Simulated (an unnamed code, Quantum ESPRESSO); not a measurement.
# LiSc (Pm-3m): what goes wrong in a phonon run, part 2 of 2

Aim: a sound run on LiSc (Pm-3m), then inputs with one fault each.

Quantum ESPRESSO 7.5; DFT PBE, scalar-relativistic, plane waves, SSSP efficiency pseudopotentials.

So far. Step 3 (Zone-centre response): The acoustic modes at Γ come out as far as 5.3 cm⁻¹ from zero, where they should vanish, a small numerical error.

The structure was built from a prototype and need not be the compound's stable phase.

**6. Linear response at Γ: one k-point**

The response is run on the faulty ground state of the step before.

It starts from a fresh copy of the ground state of step 5.

ph.in reads:

```
phonons
&INPUTPH
  prefix       = 'x'
  outdir       = './tmp'
  fildyn       = 'b.dyn'
  tr2_ph       = 1.0d-18
  alpha_mix(1) = 0.4
  nmix_ph      = 8
  niter_ph     = 50
/
0.000000000 0.000000000 0.000000000
```

Started as:

```
OMP_NUM_THREADS=1 mpirun -n 4 ph.x -nk 1 -in ph.in > ph.out
```

The log of the run:

```text
[banners, grids, parts of the stress and lines that vanish by symmetry left out]
[banner, memory and clock lines left out]
Program PHONON v.7.5

     ./tmp/x.save/

     IMPORTANT: XC functional enforced from input :
     Exchange-correlation= PBE
                           (   1   4   3   4   0   0   0)
     Any further DFT definition will be discarded
     Please, verify this is what you really want

     Reading collected, re-writing distributed wavefunctions in ./tmp/

     Number and degeneracy of irreps per q-point
       N         xq(1)         xq(2)         xq(3)   N irreps
       1   0.000000000   0.000000000   0.000000000       6
     No degeneracy

     Calculation of q =    0.0000000   0.0000000   0.0000000

     phonons

     bravais-lattice index     =            1
     lattice parameter (alat)  =       6.5876  a.u.
     unit-cell volume          =     285.8762 (a.u.)^3
     number of atoms/cell      =            2
     number of atomic types    =            2
     kinetic-energy cut-off    =      60.0000  Ry
     charge density cut-off    =     480.0000  Ry
     convergence threshold     =      1.0E-18
     beta                      =       0.4000
     number of iterations used =            8
     Exchange-correlation= PBE
                           (   1   4   3   4   0   0   0)

     celldm(1)=    6.58758  celldm(2)=    0.00000  celldm(3)=    0.00000
     celldm(4)=    0.00000  celldm(5)=    0.00000  celldm(6)=    0.00000

     crystal axes: (cart. coord. in units of alat)
               a(1) = (  1.0000  0.0000  0.0000 )
               a(2) = (  0.0000  1.0000  0.0000 )
               a(3) = (  0.0000  0.0000  1.0000 )

     reciprocal axes: (cart. coord. in units 2 pi/alat)
               b(1) = (  1.0000  0.0000  0.0000 )
               b(2) = (  0.0000  1.0000  0.0000 )
               b(3) = (  0.0000  0.0000  1.0000 )

     Atoms inside the unit cell:

     Cartesian axes

     site n.  atom      mass           positions (alat units)
        1  Sc     44.9559   tau(    1) = (    0.50000    0.50000    0.50000  )
        2  Li      6.9400   tau(    2) = (    0.00000    0.00000    0.00000  )

     Computing dynamical matrix for
                    q = (   0.0000000   0.0000000   0.0000000 )

     49 Sym.Ops. (with q -> -q+G )

     G cutoff =  527.6349  (  12675 G-vectors)     FFT grid: ( 45, 45, 45)
     G cutoff =  263.8174  (   4461 G-vectors)  smooth grid: ( 36, 36, 36)

     number of k points=     1  Marzari-Vanderbilt smearing, width (Ry)=  0.0200
                       cart. coord. in units 2pi/alat
        k(    1) = (   0.0000000   0.0000000   0.0000000), wk =   2.0000000

     PseudoPot. # 1 for Sc read from file:
     ./pseudo/Sc.upf
     Pseudo is Norm-conserving, Zval = 11.0
     Using radial grid of 1662 points,  6 beta functions with:
                l(1) =   0
                l(2) =   0
                l(3) =   1
                l(4) =   1
                l(5) =   2
                l(6) =   2

     PseudoPot. # 2 for Li read from file:
     ./pseudo/Li.upf
     Pseudo is Ultrasoft, Zval =  3.0
     Using radial grid of  751 points,  5 beta functions with:
                l(1) =   0
                l(2) =   0
                l(3) =   0
                l(4) =   1
                l(5) =   1
     Q(r) pseudized with 10 coefficients,  rinner =    1.150   1.150   1.150

     Mode symmetry, O_h (m-3m)  point group:

     k=gamma and q=gamma tricks are used

     Atomic displacements:
     There are    6 irreducible representations

     Representation     1      1 modes -  To be done

     Representation     2      1 modes -  To be done

     Representation     3      1 modes -  To be done

     Representation     4      1 modes -  To be done

     Representation     5      1 modes -  To be done

     Representation     6      1 modes -  To be done

     Alpha used in Ewald sum =   2.8000

     Representation #   1 mode #   1

     Self-consistent Calculation

     Pert. #  1: Fermi energy shift (Ry) =     2.3339E-07     1.5170E-07

      thresh= 1.000E-02 alpha_mix =  0.400 |ddv_scf|^2 =  1.083E-05

     Pert. #  1: Fermi energy shift (Ry) =     2.0371E-06     1.3606E-06

      thresh= 3.291E-04 alpha_mix =  0.400 |ddv_scf|^2 =  4.434E-07

     Pert. #  1: Fermi energy shift (Ry) =     3.8161E-07     7.4123E-07

      thresh= 6.659E-05 alpha_mix =  0.400 |ddv_scf|^2 =  5.220E-09

     Pert. #  1: Fermi energy shift (Ry) =     2.2788E-07    -2.6415E-07

      thresh= 7.225E-06 alpha_mix =  0.400 |ddv_scf|^2 =  2.880E-11

     Pert. #  1: Fermi energy shift (Ry) =    -1.5099E-08     5.8975E-08

      thresh= 5.367E-07 alpha_mix =  0.400 |ddv_scf|^2 =  8.166E-12

     Pert. #  1: Fermi energy shift (Ry) =    -6.3207E-09    -1.1735E-07

      thresh= 2.858E-07 alpha_mix =  0.400 |ddv_scf|^2 =  1.282E-13

     Pert. #  1: Fermi energy shift (Ry) =    -1.9865E-08     1.0766E-07

      thresh= 3.581E-08 alpha_mix =  0.400 |ddv_scf|^2 =  3.889E-15

     Pert. #  1: Fermi energy shift (Ry) =    -1.8557E-08     4.8952E-08

      thresh= 6.236E-09 alpha_mix =  0.400 |ddv_scf|^2 =  6.231E-16

     Pert. #  1: Fermi energy shift (Ry) =    -1.7004E-08    -7.7990E-09

      thresh= 2.496E-09 alpha_mix =  0.400 |ddv_scf|^2 =  8.081E-17

     Pert. #  1: Fermi energy shift (Ry) =    -1.6877E-08    -6.7081E-09

      thresh= 8.990E-10 alpha_mix =  0.400 |ddv_scf|^2 =  6.589E-19

     End of self-consistent calculation

     Convergence has been achieved

     Representation #   2 mode #   2

     Self-consistent Calculation

     Pert. #  1: Fermi energy shift (Ry) =    -3.3090E-08    -1.1701E-07

      thresh= 1.000E-02 alpha_mix =  0.400 |ddv_scf|^2 =  1.083E-05

     Pert. #  1: Fermi energy shift (Ry) =    -3.9585E-07    -9.5312E-07

      thresh= 3.291E-04 alpha_mix =  0.400 |ddv_scf|^2 =  4.442E-07

     Pert. #  1: Fermi energy shift (Ry) =    -3.3493E-07    -1.5655E-07

      thresh= 6.665E-05 alpha_mix =  0.400 |ddv_scf|^2 =  5.214E-09

     Pert. #  1: Fermi energy shift (Ry) =     8.7798E-08    -1.9317E-07

      thresh= 7.221E-06 alpha_mix =  0.400 |ddv_scf|^2 =  2.846E-11

[...]
End of self-consistent calculation

     Convergence has been achieved

     Representation #   3 mode #   3

     Self-consistent Calculation

[...]
End of self-consistent calculation

     Convergence has been achieved

     Representation #   4 mode #   4

     Self-consistent Calculation

[...]
End of self-consistent calculation

     Convergence has been achieved

     Representation #   5 mode #   5

     Self-consistent Calculation

[...]
End of self-consistent calculation

     Convergence has been achieved

     Representation #   6 mode #   6

     Self-consistent Calculation

[...]
Pert. #  1: Fermi energy shift (Ry) =    -1.4699E-07    -2.1535E-07

[...]
Pert. #  1: Fermi energy shift (Ry) =    -7.1584E-08     7.5844E-08

      thresh= 7.402E-06 alpha_mix =  0.400 |ddv_scf|^2 =  2.753E-10
      thresh= 1.659E-06 alpha_mix =  0.400 |ddv_scf|^2 =  1.715E-12

     Pert. #  1: Fermi energy shift (Ry) =    -1.3690E-08    -6.8958E-10

      thresh= 1.310E-07 alpha_mix =  0.400 |ddv_scf|^2 =  4.927E-13

     Pert. #  1: Fermi energy shift (Ry) =    -4.6590E-08     3.1270E-08

      thresh= 7.019E-08 alpha_mix =  0.400 |ddv_scf|^2 =  3.505E-15

     Pert. #  1: Fermi energy shift (Ry) =    -1.6431E-08     7.1124E-09

      thresh= 5.920E-09 alpha_mix =  0.400 |ddv_scf|^2 =  1.338E-15

     Pert. #  1: Fermi energy shift (Ry) =     5.9221E-09    -1.1022E-08

      thresh= 3.658E-09 alpha_mix =  0.400 |ddv_scf|^2 =  1.673E-17

     Pert. #  1: Fermi energy shift (Ry) =    -7.1396E-09    -8.7487E-10

      thresh= 4.090E-10 alpha_mix =  0.400 |ddv_scf|^2 =  3.654E-19

     End of self-consistent calculation

     Convergence has been achieved

     Number of q in the star =    1
     List of q in the star:
          1   0.000000000   0.000000000   0.000000000

     Diagonalizing the dynamical matrix

     q = (    0.000000000   0.000000000   0.000000000 )

 **************************************************************************
     freq (    1) =      -0.178494 [THz] =      -5.953930 [cm-1]
     freq (    2) =      -0.178284 [THz] =      -5.946922 [cm-1]
     freq (    3) =      -0.178169 [THz] =      -5.943063 [cm-1]
     freq (    4) =       5.359204 [THz] =     178.763812 [cm-1]
     freq (    5) =       5.359242 [THz] =     178.765085 [cm-1]
     freq (    6) =       5.359266 [THz] =     178.765862 [cm-1]
 **************************************************************************

     Mode symmetry, O_h (m-3m)  point group:

     freq (   1-   1) =         -6.0  [cm-1]   -->   ?
     freq (   2-   2) =         -5.9  [cm-1]   -->   ?
     freq (   3-   3) =         -5.9  [cm-1]   -->   ?
     freq (   4-   4) =        178.8  [cm-1]   -->   ?
     freq (   5-   5) =        178.8  [cm-1]   -->   ?
     freq (   6-   6) =        178.8  [cm-1]   -->   ?
```

Hardware: 4 MPI ranks of Arm Neoverse V1, shared host.

The program raised no error, yet the settings are not those of a careful run.

The fault: one k-point; the modes run from -6 to 179 cm⁻¹, where the sound run has -5 to 358 cm⁻¹.

One point can't stand for the zone of a small cell; the mesh has to be converged.

**7. Results**

| Item | Value |
| --- | --- |
| A misspelt card (pw.x) | refused: Error in routine pos_iosys (1): atomic position info missing |
| One k-point (pw.x) | ran to the end; the pressure is -5.45 GPa against 0.008 GPa in the sound run |
| One k-point (ph.x) | ran to the end; the modes run from -6 to 179 cm⁻¹, where the sound run has -5 to 358 cm⁻¹ |

In words: An error message ends the chain for a misspelt card. It runs on without an error for one k-point; there the results, not the exit status, have to be read.

[Host names and launcher messages were left out of these logs when they were recorded.]

[Logs are printed without paths, hosts, clocks, repeated set-up lines and the standing remarks that a program may print on its own settings, such as how far it seeks lower states.]

[Hosts, paths, dates, database ids (printed as entryN), source tags and the programs' standing remarks are cut or masked in the printed files.]
